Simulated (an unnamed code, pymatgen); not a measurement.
## Simulating diffraction from TiFe3B

Wanted: positions, intensities and indices of the lines of TiFe3B. The structure is made up (other elements in a known structure type) and was relaxed with DFT (PBEsol) in that symmetry; it need not be stable.

Library: pymatgen 2026.9.24; kinematic powder X-ray diffraction, neutral independent atoms without anomalous dispersion, Lorentz-polarisation factor of an unpolarised beam without monochromator.

## Run 1: Cr Kα (mean) X-rays, λ = 2.291 Å

File run.py:

```python
from pymatgen.analysis.diffraction.xrd import XRDCalculator
from pymatgen.core import Lattice, Structure

s = Structure.from_spacegroup(
    "Pm-3m", Lattice.cubic(3.74552),
    ["Fe", "Ti", "B"],
    [[0.5, 0, 0.5],
     [0, 0, 0],
     [0.5, 0.5, 0.5]], tol=1e-3)
print(s.composition.formula, "|", len(s), "sites | density %.3f g/cm^3" % s.density)
calc = XRDCalculator(wavelength="CrKa")
pat = calc.get_pattern(s, two_theta_range=(0, 90))
print("two_theta,d_spacing,intensity,reflections")
for tt, d, i, hkls in zip(pat.x, pat.d_hkls, pat.y, pat.hkls):
    if i < 1:
        continue
    print(f"{tt:.3f},{d:.4f},{i:.2f}," + " ".join("(" + " ".join(map(str, h["hkl"])) + ")x%d" % h["multiplicity"] for h in hkls))
```

```console
$ python run.py
```

```text
Ti1 Fe3 B1 | 5 sites | density 7.149 g/cm^3
two_theta,d_spacing,intensity,reflections
35.616,3.7455,3.49,(1 0 0)x6
63.973,2.1625,100.00,(1 1 1)x8
75.420,1.8728,53.60,(2 0 0)x6
86.292,1.6750,1.10,(2 1 0)x24
```

It took 1.5 s on 4 threads of Arm Neoverse V1 (shared host), peak memory 0.17 GiB.

4 lines are printed; the strongest is 111 at 63.97° (d = 2.163 Å).

## Run 2: Cr Kα (mean) X-rays, λ = 2.291 Å

Changes to run.py:

```diff
@@ -5,2 +5,2 @@
-    "Pm-3m", Lattice.cubic(3.74552),
-    ["Fe", "Ti", "B"],
+    "P4/mmm", Lattice.tetragonal(3.74552, 3.75675),
+    ["Fe", "Fe", "Ti", "B"],
@@ -7,0 +8 @@
+     [0.5, 0.5, 0],
```

```console
$ python run.py
```

```text
Ti1 Fe3 B1 | 5 sites | density 7.127 g/cm^3
two_theta,d_spacing,intensity,reflections
35.506,3.7567,1.17,(0 0 1)x2
35.616,3.7455,2.32,(1 0 0)x4
63.901,2.1646,100.00,(1 1 1)x8
75.155,1.8784,17.98,(0 0 2)x2
75.420,1.8728,35.62,(2 0 0)x4
```

Run time: 1.5 s on 4 threads of Arm Neoverse V1, with other jobs on the host, peak memory 0.17 GiB.

5 lines are printed; the strongest is 111 at 63.90° (d = 2.165 Å), with strain component zz, fractional coordinates held, strain = 0.003.

## Run 3: Cr Kα (mean) X-rays, λ = 2.291 Å

Changes to run.py:

```diff
@@ -5 +5 @@
-    "P4/mmm", Lattice.tetragonal(3.74552, 3.75675),
+    "P4/mmm", Lattice.tetragonal(3.74552, 3.77548),
```

```console
$ python run.py
```

```text
Ti1 Fe3 B1 | 5 sites | density 7.092 g/cm^3
two_theta,d_spacing,intensity,reflections
35.324,3.7755,1.18,(0 0 1)x2
35.616,3.7455,2.31,(1 0 0)x4
63.784,2.1682,100.00,(1 1 1)x8
74.718,1.8877,18.16,(0 0 2)x2
75.420,1.8728,35.43,(2 0 0)x4
```

It took 1.5 s on 4 threads of Arm Neoverse V1, with other jobs on the host, peak memory 0.17 GiB.

5 lines are printed; the strongest is 111 at 63.78° (d = 2.168 Å), with strain component zz, fractional coordinates held, strain = 0.008.

## Run 4: Cr Kα (mean) X-rays, λ = 2.291 Å

Changes to run.py:

```diff
@@ -5 +5 @@
-    "P4/mmm", Lattice.tetragonal(3.74552, 3.77548),
+    "P4/mmm", Lattice.tetragonal(3.74552, 3.8017),
```

```console
$ python run.py
```

```text
Ti1 Fe3 B1 | 5 sites | density 7.043 g/cm^3
two_theta,d_spacing,intensity,reflections
35.073,3.8017,1.20,(0 0 1)x2
35.616,3.7455,2.29,(1 0 0)x4
63.622,2.1731,100.00,(1 1 1)x8
74.116,1.9008,18.43,(0 0 2)x2
75.420,1.8728,35.17,(2 0 0)x4
```

It took 1.4 s on 4 threads of Arm Neoverse V1, with other jobs on the host, peak memory 0.17 GiB.

5 lines are printed; the strongest is 111 at 63.62° (d = 2.173 Å), with strain component zz, fractional coordinates held, strain = 0.015.

## Run 5: Cr Kα (mean) X-rays, λ = 2.291 Å

Changes to run.py:

```diff
@@ -5,2 +5,2 @@
-    "P4/mmm", Lattice.tetragonal(3.74552, 3.8017),
-    ["Fe", "Fe", "Ti", "B"],
+    "Pm-3m", Lattice.cubic(3.70806),
+    ["Fe", "Ti", "B"],
@@ -8 +7,0 @@
-     [0.5, 0.5, 0],
```

```console
$ python run.py
```

```text
Ti1 Fe3 B1 | 5 sites | density 7.368 g/cm^3
two_theta,d_spacing,intensity,reflections
35.989,3.7081,3.51,(1 0 0)x6
64.697,2.1408,100.00,(1 1 1)x8
76.318,1.8540,53.68,(2 0 0)x6
87.382,1.6583,1.11,(2 1 0)x24
```

It took 1.4 s on 4 threads of Arm Neoverse V1, on a shared host, peak memory 0.17 GiB.

4 lines are printed; the strongest is 111 at 64.70° (d = 2.141 Å), with all axes scaled by 0.99.

**Reading.** The cell of run 1 is cubic, Pm-3m. In the true structure no condition holds for general hkl: the lattice is primitive. The space group sets no further condition on zones or rows. Absences alone leave P23, Pm-3, P432, P-43m and Pm-3m; intensities must choose among them. Among the listed lines only 100 and 210 break h, k, l all odd or all even, so the primitive lattice rests on few lines.

[Logs are printed without paths, hosts, clocks, repeated set-up lines and the standing remarks that a program may print on its own settings, such as how far it seeks lower states.]

[A formula made up here can match a known compound.]
